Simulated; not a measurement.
# A single-molecule junction: (CH2)4 chain with thiolate ends, between Au (111) faces with adatoms

Wanted: the relaxed junction, T(E), conductance and thermopower.

Program: an electronic-structure code. Level of theory: DFT PBE, plane waves, PAW; relaxation of a junction, electrodes held but for their tips, in the first sound run; inputs show where later runs differ. Results are calculated unless marked as measured.

### 1. The starting structure

The cell holds 61 atoms: 47 Au, 2 S, 4 C and 8 H. Its edges and angles: a = 8.825 Å, b = 8.825 Å, c = 24.164 Å, α = 90.0°, β = 90.0°, γ = 60.0°. Electrodes: Au (111) 3x3 face with an adatom; the apex atoms were set 10.090 Å apart; the free molecule is SCCCCS. Regions: lower lead, 28 atoms (28 Au); bridge, 14 atoms (2 S, 4 C and 8 H); upper lead, 19 atoms (19 Au). The structure is stacked along c, and the current runs across the ab planes.

### 2. Relaxation of the scattering region

The bridge and the electrodes' tips relax, while 45 atoms stay at the lead's spacing, so that the ends still repeat as a lead. A lower cutoff serves here, since only the geometry is wanted.

input.yaml

```yaml
crystal:
  lattice:
    - [8.8246926292, 0.0, 0.0]
    - [4.4123463146, 7.6424079975, 0.0]
    - [0.0, 0.0, 24.1640943215]
  atoms:
    - { symbol: Au, position: [0.833333333, 0.833333333, 0.0] }
    - { symbol: Au, position: [0.833333333, 0.166666667, 0.0] }
    - { symbol: Au, position: [0.833333333, 0.5, 0.0] }
    - { symbol: Au, position: [0.166666667, 0.833333333, 0.0] }
    - { symbol: Au, position: [0.166666667, 0.166666667, 0.0] }
    - { symbol: Au, position: [0.166666667, 0.5, 0.0] }
    - { symbol: Au, position: [0.5, 0.833333333, 0.0] }
    - { symbol: Au, position: [0.5, 0.166666667, 0.0] }
    - { symbol: Au, position: [0.5, 0.5, 0.0] }
    - { symbol: Au, position: [0.944444444, 0.944444444, 0.099394461] }
    - { symbol: Au, position: [0.944444444, 0.277777778, 0.099394461] }
    - { symbol: Au, position: [0.944444444, 0.611111111, 0.099394461] }
    - { symbol: Au, position: [0.277777778, 0.944444444, 0.099394461] }
    - { symbol: Au, position: [0.277777778, 0.277777778, 0.099394461] }
    - { symbol: Au, position: [0.277777778, 0.611111111, 0.099394461] }
    - { symbol: Au, position: [0.611111111, 0.944444444, 0.099394461] }
    - { symbol: Au, position: [0.611111111, 0.277777778, 0.099394461] }
    - { symbol: Au, position: [0.611111111, 0.611111111, 0.099394461] }
    - { symbol: Au, position: [0.055555556, 0.055555556, 0.198788921] }
    - { symbol: Au, position: [0.055555556, 0.388888889, 0.198788921] }
    - { symbol: Au, position: [0.055555556, 0.722222222, 0.198788921] }
    - { symbol: Au, position: [0.388888889, 0.055555556, 0.198788921] }
    - { symbol: Au, position: [0.388888889, 0.388888889, 0.198788921] }
    - { symbol: Au, position: [0.388888889, 0.722222222, 0.198788921] }
    - { symbol: Au, position: [0.722222222, 0.055555556, 0.198788921] }
    - { symbol: Au, position: [0.722222222, 0.388888889, 0.198788921] }
    - { symbol: Au, position: [0.722222222, 0.722222222, 0.198788921] }
    - { symbol: Au, position: [0.5, 0.5, 0.291225769] }
    - { symbol: S, position: [0.346993128, 0.499999351, 0.369587513] }
    - { symbol: C, position: [0.499840601, 0.499999458, 0.419849818] }
    - { symbol: C, position: [0.436091413, 0.499999508, 0.478547046] }
    - { symbol: C, position: [0.563909141, 0.499999408, 0.521452971] }
    - { symbol: C, position: [0.50015988, 0.49999967, 0.580150202] }
    - { symbol: S, position: [0.653007337, 0.499999829, 0.630412501] }
    - { symbol: H, position: [0.628069639, 0.384082818, 0.412806611] }
    - { symbol: H, position: [0.512152928, 0.615916138, 0.412806595] }
    - { symbol: H, position: [0.306727407, 0.615722404, 0.48497022] }
    - { symbol: H, position: [0.422450063, 0.384276752, 0.484970236] }
    - { symbol: H, position: [0.577550562, 0.6157221, 0.515029758] }
    - { symbol: H, position: [0.693273098, 0.384276434, 0.51502982] }
    - { symbol: H, position: [0.487847472, 0.38408307, 0.587193465] }
    - { symbol: H, position: [0.371930849, 0.615916342, 0.587193383] }
    - { symbol: Au, position: [0.5, 0.5, 0.708774231] }
    - { symbol: Au, position: [0.277777778, 0.277777778, 0.801211079] }
    - { symbol: Au, position: [0.277777778, 0.611111111, 0.801211079] }
    - { symbol: Au, position: [0.277777778, 0.944444444, 0.801211079] }
    - { symbol: Au, position: [0.611111111, 0.277777778, 0.801211079] }
    - { symbol: Au, position: [0.611111111, 0.611111111, 0.801211079] }
    - { symbol: Au, position: [0.611111111, 0.944444444, 0.801211079] }
    - { symbol: Au, position: [0.944444444, 0.277777778, 0.801211079] }
    - { symbol: Au, position: [0.944444444, 0.611111111, 0.801211079] }
    - { symbol: Au, position: [0.944444444, 0.944444444, 0.801211079] }
    - { symbol: Au, position: [0.388888889, 0.388888889, 0.900605539] }
    - { symbol: Au, position: [0.388888889, 0.722222222, 0.900605539] }
    - { symbol: Au, position: [0.388888889, 0.055555556, 0.900605539] }
    - { symbol: Au, position: [0.722222222, 0.388888889, 0.900605539] }
    - { symbol: Au, position: [0.722222222, 0.722222222, 0.900605539] }
    - { symbol: Au, position: [0.722222222, 0.055555556, 0.900605539] }
    - { symbol: Au, position: [0.055555556, 0.388888889, 0.900605539] }
    - { symbol: Au, position: [0.055555556, 0.722222222, 0.900605539] }
    - { symbol: Au, position: [0.055555556, 0.055555556, 0.900605539] }
kpoints:
  mp_grid: { grid: [2, 2, 1] }
scf:
  occupations: { method: fermi_dirac, width: 0.1 }
hamiltonian:
  xc: pbe
relax:
  constraints:
    - { sites: [0, 1, 2, 3, 4, 5, 6, 7, 8, 9, 10, 11, 12, 13, 14, 15, 16, 17, 18, 19, 20, 21, 22, 23, 24, 25, 26, 43, 44, 45, 46, 47, 48, 49, 50, 51, 52, 53, 54, 55, 56, 57, 58, 59, 60] }
  f_tol: 0.06
  max_steps: 35
basis:
  ecutwfc: "350 eV"
```

The run is started by

```
$ dft run input.yaml --threads 16 --pin off --max-ram 32768MiB --backend cpu --events-out ev --progress --plain --runs-dir out
```

Numbers of over 12 decimals in the logs are rounded to 6 here.

The log of the run:

```text
Warning: the atoms were moved onto the symmetric positions of the space group found under crystal.symmetry.tolerance 1.0e-5 (fractional; no operation is sought that the atoms, as they stand in a round, miss by more than twice it, and no atom is moved by as much as it), and the run uses the moved positions. Before a round's move an operation carried an atom to 7.28e-6 Å from where it should land, the largest such dist [...]
Warning: basis.ecutwfc = 350 eV is below the records' recommended 420 eV, and the density's cutoff is lower with it unless basis.ecutrho_ratio is high enough to keep the records' density cutoff: compare with a run at a higher cutoff
Engine: dft, aarch64-unknown-linux-gnu
Pseudopotentials: kind: paw
Pseudopotential: Au, paw, valence charge 19, recommended cutoff 420 eV (normal), Au.paw
Pseudopotential: S, paw, valence charge 6, recommended cutoff 420 eV (normal), S.paw
Pseudopotential: C, paw, valence charge 4, recommended cutoff 420 eV (normal), C.paw
Pseudopotential: H, paw, valence charge 1, recommended cutoff 420 eV (normal), H.paw
Functional definition: PBE
  parameter kappa = 0.804
  parameter beta = 0.066725
  exchange = pbe_x(kappa = kappa, mu = beta*pi^2/3)
  correlation = pbe_c(beta = beta)
Crystal: 61 atoms, lattice volume = 1629.672 Å³
Basis set: ecut = 350 eV, 24295 PW (Γ), exchange–correlation on 108×108×300 points (8 copies of the dense FFT grid, shifted against one another)
Bands: 558, of which v1, the nominal top of the filled ones, is band 465 counted from 1 (464 counted from 0)
Symmetry: 2 space group operations
Space group: P-1 (ITA 2), of the structure as read, at distance tolerance 1.2e-4 Å
k-points: 4
Non-local potential: Au, projectors of the file, l = 0: 3, l = 1: 2, l = 2: 2, l = 3: 1
Non-local potential: S, projectors of the file, l = 0: 2, l = 1: 2, l = 2: 2
Non-local potential: C, projectors of the file, l = 0: 2, l = 1: 2, l = 2: 1
Non-local potential: H, projectors of the file, l = 0: 2, l = 1: 1
PAW form: soft (Blöchl's): semilocal exchange-correlation on the pseudo side does not see the compensation charge
PAW one-centre angular grid: Au, 590 points (default); XC on 64 Gauss nodes
PAW one-centre angular grid: S, 110 points (default); XC on 64 Gauss nodes
PAW one-centre angular grid: C, 110 points (default); XC on 64 Gauss nodes
PAW one-centre angular grid: H, 110 points (default); XC on 64 Gauss nodes
Initial density: superposition of atomic densities (neutral atoms: chi_scale 0, normalization atom), corrected by the library's trained network
Initial wavefunctions: pseudopotential atomic-orbital guess
Functional: x = pbe(κ = 0.804, μ = 0.219515), c = pbe(β = 0.066725)
SCF iter   1: F=—  HF=-620946.673321 eV  |F-HF|=—  |Δ(HF+E_count)|=         —  Δρ=4.48e-3  dr2=5.83e0  ethr=1.77e-3  ⟨swp⟩=6.0  Hψ=8414  notcnv=0  defer=93
preconditioner: auto → LDOS  [metal: Δε(μ)=0.018 eV  Ē_g=8.833 eV  σ=0.100 eV  W_gap=0.05  n_scr=438 (ndim 8)  ℏωp=21.6 eV  f_vac=0.382  D(μ)=34.75/eV (n_scr^D=212)  β→1.0]
SCF iter   2: F=—  HF=-620946.378735 eV  |F-HF|=—  |Δ(HF+E_count)|=   2.95e-1  Δρ=3.20e-3  dr2=4.54e-1  ethr=6.28e-4  ⟨swp⟩=2.0  Hψ=2615  notcnv=0  defer=253
SCF iter   3: F=—  HF=-620946.345881 eV  |F-HF|=—  |Δ(HF+E_count)|=   3.29e-2  Δρ=8.46e-4  dr2=1.19e-1  ethr=4.89e-5  ⟨swp⟩=2.0  Hψ=3499  notcnv=0  defer=248
SCF iter   4: F=—  HF=-620946.340272 eV  |F-HF|=—  |Δ(HF+E_count)|=   5.61e-3  Δρ=3.49e-4  dr2=1.01e-2  ethr=1.28e-5  ⟨swp⟩=2.0  Hψ=2947  notcnv=0  defer=247
SCF iter   5: F=—  HF=-620946.341986 eV  |F-HF|=—  |Δ(HF+E_count)|=   1.71e-3  Δρ=2.05e-4  dr2=3.01e-3  ethr=1.09e-6  ⟨swp⟩=2.0  Hψ=3074  notcnv=0  defer=247
SCF iter   6: F=—  HF=-620946.341727 eV  |F-HF|=—  |Δ(HF+E_count)|=   2.59e-4  Δρ=7.38e-5  dr2=2.43e-4  ethr=3.24e-7  ⟨swp⟩=2.0  Hψ=3062  notcnv=0  defer=247
SCF iter   7: F=-620946.341607 eV  HF=-620946.341693 eV  |F-HF|=8.54e-5  |Δ(HF+E_count)|=   3.45e-5  Δρ=2.49e-5  dr2=8.92e-5  ethr=9.69e-9  ⟨swp⟩=3.0  Hψ=7550  notcnv=0
SCF 1 converged in 7 iterations: F = -620946.341607 eV  dr2 = 8.92e-5
  greatest PAW one-centre occupation: 1.001 electrons in one spin orbital (limit 2), on the Au atom at site 44 (counted from 0), in its partial waves of l = 0
relax step   1: F+E_penalty+E_count = -620946.34160743 eV  Δ(F+E_penalty+E_count) = +0.000e0 eV  max|allowed force component| = 6.070e-1 eV/Å  Δτ_max = 0.0000 Å  (7 SCF iters, dr2 threshold 9.00e-5 eV, accepted)
Initial density: handed on by an earlier stage of this run
Initial wavefunctions: those handed on with the density
iter 1 solved again at ethr=7.45e-5 eV; its pass at ethr=3.10e-3 eV (dr2=6.92e-1 eV) is discarded
SCF iter   1: F=—  HF=-620946.494782 eV  |F-HF|=—  |Δ(HF+E_count)|=         —  Δρ=6.92e-3  dr2=5.52e-1  ethr=7.45e-5  ⟨swp⟩=2.0  Hψ=8170  notcnv=0  defer=266
preconditioner: auto → LDOS  [metal: Δε(μ)=0.125 eV  Ē_g=8.987 eV  σ=0.100 eV  W_gap=0.28  n_scr=438 (ndim 8)  ℏωp=21.6 eV  f_vac=0.385  D(μ)=31.08/eV (n_scr^D=188)  β→1.0]
SCF iter   2: F=—  HF=-620946.449226 eV  |F-HF|=—  |Δ(HF+E_count)|=   4.56e-2  Δρ=2.82e-3  dr2=2.07e-1  ethr=5.94e-5  ⟨swp⟩=3.0  Hψ=4658  notcnv=0  defer=266
SCF iter   3: F=—  HF=-620946.395216 eV  |F-HF|=—  |Δ(HF+E_count)|=   5.40e-2  Δρ=1.08e-3  dr2=2.89e-2  ethr=2.22e-5  ⟨swp⟩=3.0  Hψ=4122  notcnv=0  defer=266
SCF iter   4: F=—  HF=-620946.388141 eV  |F-HF|=—  |Δ(HF+E_count)|=   7.08e-3  Δρ=2.41e-4  dr2=1.64e-3  ethr=3.11e-6  ⟨swp⟩=2.0  Hψ=3681  notcnv=0  defer=266
SCF iter   5: F=—  HF=-620946.390309 eV  |F-HF|=—  |Δ(HF+E_count)|=   2.17e-3  Δρ=7.40e-5  dr2=2.05e-4  ethr=1.76e-7  ⟨swp⟩=2.0  Hψ=3246  notcnv=0  defer=266
SCF iter   6: F=-620946.390272 eV  HF=-620946.390282 eV  |F-HF|=9.31e-6  |Δ(HF+E_count)|=   2.77e-5  Δρ=2.23e-5  dr2=1.32e-5  ethr=2.48e-9  ⟨swp⟩=3.0  Hψ=8296  notcnv=0
SCF 2 converged in 6 iterations: F = -620946.390272 eV  dr2 = 1.32e-5
relax step   2: F+E_penalty+E_count = -620946.39027238 eV  Δ(F+E_penalty+E_count) = -4.866e-2 eV  max|allowed force component| = 1.257e0 eV/Å  Δτ_max = 0.1927 Å  (6 SCF iters, dr2 threshold 2.30e-5 eV, accepted)
SCF iter   1: F=—  HF=-620946.529135 eV  |F-HF|=—  |Δ(HF+E_count)|=         —  Δρ=2.95e-3  dr2=6.72e-2  ethr=9.01e-5  ⟨swp⟩=4.2  Hψ=5079  notcnv=0  defer=267
preconditioner: auto → LDOS  [metal: Δε(μ)=0.133 eV  Ē_g=8.983 eV  σ=0.100 eV  W_gap=0.30  n_scr=438 (ndim 8)  ℏωp=21.6 eV  f_vac=0.384  D(μ)=31.24/eV (n_scr^D=188)  β→1.0]
SCF iter   2: F=—  HF=-620946.523173 eV  |F-HF|=—  |Δ(HF+E_count)|=   5.96e-3  Δρ=1.05e-3  dr2=3.21e-2  ethr=7.24e-6  ⟨swp⟩=3.0  Hψ=4424  notcnv=0  defer=267
[...]
E_kinetic    = 29079.736635
  E_local      = -981839.710872  (includes V_loc(G=0)·N_el)
  E_nonlocal   = 3664.424246
  E_hartree    = 479488.607723
  E_xc         = -11144.996937
  E_vxc        = -13398.948792  (∫ρ·V_xc dr)
  E_paw        = -457818.130779  (= ΣΔE_a)
  E_vpaw       = -17040.503952  (= ΣTr[D̂ρ^β])
  E_aug_tail   = 0.147503  (compensation charges beyond the density's cutoff)
  E_ewald      = 317624.399093
  E_smearing   = -1.003450  (= −TS)
  E_closure    = 0.000000  (closes the sum)
  Σ components = -620946.526837   (vs F -620946.526837, Δ=0.00e0)
--- Forces (eV/Å), atoms counted from 1 ---
  atom   1  Au    -0.01963453     0.00090311    -0.00787720
  atom   2  Au    -0.00241805     0.00182325     0.00277260
  atom   3  Au     0.00183802     0.00512895     0.00532775
  atom   4  Au     0.00241805    -0.00182325    -0.00277260
  atom   5  Au     0.01963453    -0.00090311     0.00787720
  atom   6  Au    -0.00183802    -0.00512895    -0.00532775
  atom   7  Au     0.01451699     0.01816321     0.00332191
  atom   8  Au    -0.01451699    -0.01816321    -0.00332191
  atom   9  Au     0.00000000     0.00000000     0.00000000
  atom  10  Au    -0.00030531     0.00998482    -0.23732759
  atom  11  Au    -0.05355793     0.01529440    -0.18796746
  atom  12  Au    -0.01167808     0.01741541    -0.23221415
  atom  13  Au    -0.01699260    -0.06227557    -0.16771149
  atom  14  Au     0.05759685     0.03424695    -0.16550438
  atom  15  Au     0.01717708    -0.00374181    -0.28820084
  atom  16  Au     0.01726113    -0.01253346    -0.21108014
  atom  17  Au     0.00199394     0.00782442    -0.31513260
  atom  18  Au    -0.00679960    -0.00508052    -0.32541506
  atom  19  Au     0.00266508    -0.00593017     0.06828601
  atom  20  Au     0.01366920    -0.00388411     0.09296845
  atom  21  Au    -0.12540464     0.07462038     0.08924075
  atom  22  Au    -0.00285163     0.01546479     0.09274259
  atom  23  Au    -0.42877832    -0.29986767    -0.13816325
  atom  24  Au     0.11924178     0.40184606     0.04593748
  atom  25  Au     0.00162827    -0.12172724     0.11285264
  atom  26  Au     0.28186269    -0.09908622     0.18228872
  atom  27  Au     0.06298182     0.03475238     0.15722674
  atom  28  Au     0.00469179     0.01363220    -0.03275061
  atom  29  S      0.00822531    -0.02021187     0.01030085
  atom  30  C     -0.01535972     0.00866176    -0.00418709
  atom  31  C      0.02323176     0.00013674     0.01760332
  atom  32  C     -0.02323176    -0.00013674    -0.01760332
  atom  33  C      0.01535972    -0.00866176     0.00418709
  atom  34  S     -0.00822531     0.02021187    -0.01030085
  atom  35  H     -0.00013420     0.00841668     0.00015729
  atom  36  H     -0.00404698    -0.00521320    -0.00145853
  atom  37  H      0.00155938    -0.00528646    -0.00372511
  atom  38  H      0.00191428     0.00276890    -0.00347909
  atom  39  H     -0.00191428    -0.00276890     0.00347909
  atom  40  H     -0.00155938     0.00528646     0.00372511
[...]
atom  50  Au     0.12540464    -0.07462038    -0.08924075
  atom  51  Au    -0.01366920     0.00388411    -0.09296845
  atom  52  Au    -0.00266508     0.00593017    -0.06828601
  atom  53  Au     0.00679960     0.00508052     0.32541506
  atom  54  Au    -0.00199394    -0.00782442     0.31513260
  atom  55  Au    -0.01726113     0.01253346     0.21108014
  atom  56  Au    -0.01717708     0.00374181     0.28820084
  atom  57  Au    -0.05759685    -0.03424695     0.16550438
  atom  58  Au     0.01699260     0.06227557     0.16771149
  atom  59  Au     0.01167808    -0.01741541     0.23221415
  atom  60  Au     0.05355793    -0.01529440     0.18796746
  atom  61  Au     0.00030531    -0.00998482     0.23732759
  max |Σ_I F_I| component: 5.55e-17 eV/Å
--- Relaxed structure (5 steps of the walk, 5 accepted, 0 SCFs on fresh bases) ---
  F+E_penalty+E_count = -620946.52683722 eV   max|allowed force component| = 3.275e-2 eV/Å
  atoms:
    - { symbol: Au, position: [0.833333333, 0.833333, -5.2212332614519814e-17] }
    - { symbol: Au, position: [0.833333, 0.166667, -5.2212332614519814e-17] }
    - { symbol: Au, position: [0.833333, 0.500000, -5.2212332614519814e-17] }
    - { symbol: Au, position: [0.166666667, 0.833333, -5.2212332614519814e-17] }
    - { symbol: Au, position: [0.166667, 0.166667, -5.2212332614519814e-17] }
    - { symbol: Au, position: [0.166667, 0.500000, -5.2212332614519814e-17] }
    - { symbol: Au, position: [0.500000, 0.833333, -5.2212332614519814e-17] }
    - { symbol: Au, position: [0.500000, 0.166667, -5.2212332614519814e-17] }
    - { symbol: Au, position: [0.500000, 0.500000, -5.2212332614519814e-17] }
    - { symbol: Au, position: [0.944444444, 0.944444, 0.099394] }
    - { symbol: Au, position: [0.944444, 0.277777778, 0.099394] }
    - { symbol: Au, position: [0.944444, 0.611111111, 0.099394] }
    - { symbol: Au, position: [0.277778, 0.944444, 0.099394] }
    - { symbol: Au, position: [0.277778, 0.277777778, 0.099394] }
    - { symbol: Au, position: [0.277778, 0.611111111, 0.099394] }
    - { symbol: Au, position: [0.611111, 0.944444, 0.099394] }
    - { symbol: Au, position: [0.611111, 0.277777778, 0.099394] }
    - { symbol: Au, position: [0.611111111, 0.611111111, 0.099394] }
    - { symbol: Au, position: [0.055556, 0.055556, 0.198789] }
    - { symbol: Au, position: [0.055556, 0.388889, 0.198789] }
    - { symbol: Au, position: [0.055556, 0.722222222, 0.198789] }
    - { symbol: Au, position: [0.388889, 0.055556, 0.198789] }
    - { symbol: Au, position: [0.388889, 0.388889, 0.198789] }
    - { symbol: Au, position: [0.388889, 0.722222222, 0.198789] }
    - { symbol: Au, position: [0.722222, 0.055556, 0.198789] }
    - { symbol: Au, position: [0.722222, 0.388889, 0.198789] }
    - { symbol: Au, position: [0.722222, 0.722222222, 0.198789] }
    - { symbol: Au, position: [0.498686, 0.500725, 0.287208] }
    - { symbol: S, position: [0.370835, 0.495390, 0.367771] }
    - { symbol: C, position: [0.515661, 0.502250, 0.420389] }
    - { symbol: C, position: [0.441487, 0.499142, 0.476921] }
    - { symbol: C, position: [0.558513, 0.500858, 0.523079] }
    - { symbol: C, position: [0.484339, 0.497750, 0.579611] }
    - { symbol: S, position: [0.629165, 0.504610, 0.632229] }
    - { symbol: H, position: [0.647501, 0.388543, 0.415265] }
    - { symbol: H, position: [0.523948, 0.621671, 0.415234] }
    - { symbol: H, position: [0.308612, 0.612955, 0.480992] }
    - { symbol: H, position: [0.428551, 0.381541, 0.480460] }
    - { symbol: H, position: [0.571449, 0.618459, 0.519540] }
    - { symbol: H, position: [0.691388, 0.387045, 0.519008] }
    - { symbol: H, position: [0.476052, 0.378329, 0.584766] }
    - { symbol: H, position: [0.352499, 0.611457, 0.584735] }
    - { symbol: Au, position: [0.501314, 0.499275, 0.712792] }
    - { symbol: Au, position: [0.277778, 0.277777778, 0.801211079] }
    - { symbol: Au, position: [0.277778, 0.611111111, 0.801211079] }
    - { symbol: Au, position: [0.277778, 0.944444, 0.801211079] }
    - { symbol: Au, position: [0.611111, 0.277777778, 0.801211079] }
    - { symbol: Au, position: [0.611111111, 0.611111111, 0.801211079] }
    - { symbol: Au, position: [0.611111, 0.944444, 0.801211079] }
    - { symbol: Au, position: [0.944444, 0.277777778, 0.801211079] }
    - { symbol: Au, position: [0.944444, 0.611111111, 0.801211079] }
    - { symbol: Au, position: [0.944444444, 0.944444, 0.801211079] }
    - { symbol: Au, position: [0.388889, 0.388889, 0.900605539] }
    - { symbol: Au, position: [0.388889, 0.722222222, 0.900605539] }
    - { symbol: Au, position: [0.388889, 0.055556, 0.900605539] }
    - { symbol: Au, position: [0.722222, 0.388889, 0.900605539] }
    - { symbol: Au, position: [0.722222, 0.722222222, 0.900605539] }
    - { symbol: Au, position: [0.722222, 0.055556, 0.900605539] }
    - { symbol: Au, position: [0.055556, 0.388889, 0.900605539] }
    - { symbol: Au, position: [0.055556, 0.722222222, 0.900605539] }
    - { symbol: Au, position: [0.055556, 0.055556, 0.900605539] }
[key lines of the parts left out:]
SCF converged after 7 iterations
Free energy (F): -620946.526837 eV
Fermi energy:    8.100505 eV
```

Elapsed: 100 s, on 16 threads of Arm Neoverse V2, shared host; peak memory 10 GiB.

This run has no spin polarisation although its electron count is odd.

Relaxation path:

```csv
step,energy less that of the first step (eV),largest force component (eV/Å)
1,0.0000,0.6070
2,-0.0487,1.2575
3,-0.1738,0.2368
4,-0.1832,0.0714
5,-0.1852,0.0328
```

The run keeps the 2 symmetry operations that it works with, so distortions that break them were not tested.

The atoms that moved most (Å):

```csv
atom,dx,dy,dz,length
H35,0.191,0.034,0.059,0.203
H42,-0.191,-0.034,-0.059,0.203
S34,-0.190,0.035,0.044,0.198
S29,0.190,-0.035,-0.044,0.198
C30,0.150,0.017,0.013,0.151
C33,-0.150,-0.017,-0.013,0.151
H36,0.129,0.044,0.059,0.149
H41,-0.129,-0.044,-0.059,0.149
```

Numbers from this step:

```
energy at zero smearing : -620946.0251 eV
```

The largest force component on a free atom ends at 0.033 eV/Å, under the limit of 0.06. The apex atoms end 10.28 Å apart, and their nearest bridge atoms lie at 2.26 Å (Au–S) and 2.26 Å (Au–S).

(Part 1 of 3 ends here.)

[Logs are printed without paths, hosts, clocks, repeated set-up lines and the standing remarks that a program may print on its own settings, such as how far it seeks lower states.]

[Hosts, paths, dates, database ids (printed as entryN), source tags and the programs' standing remarks are cut or masked in the printed files.]
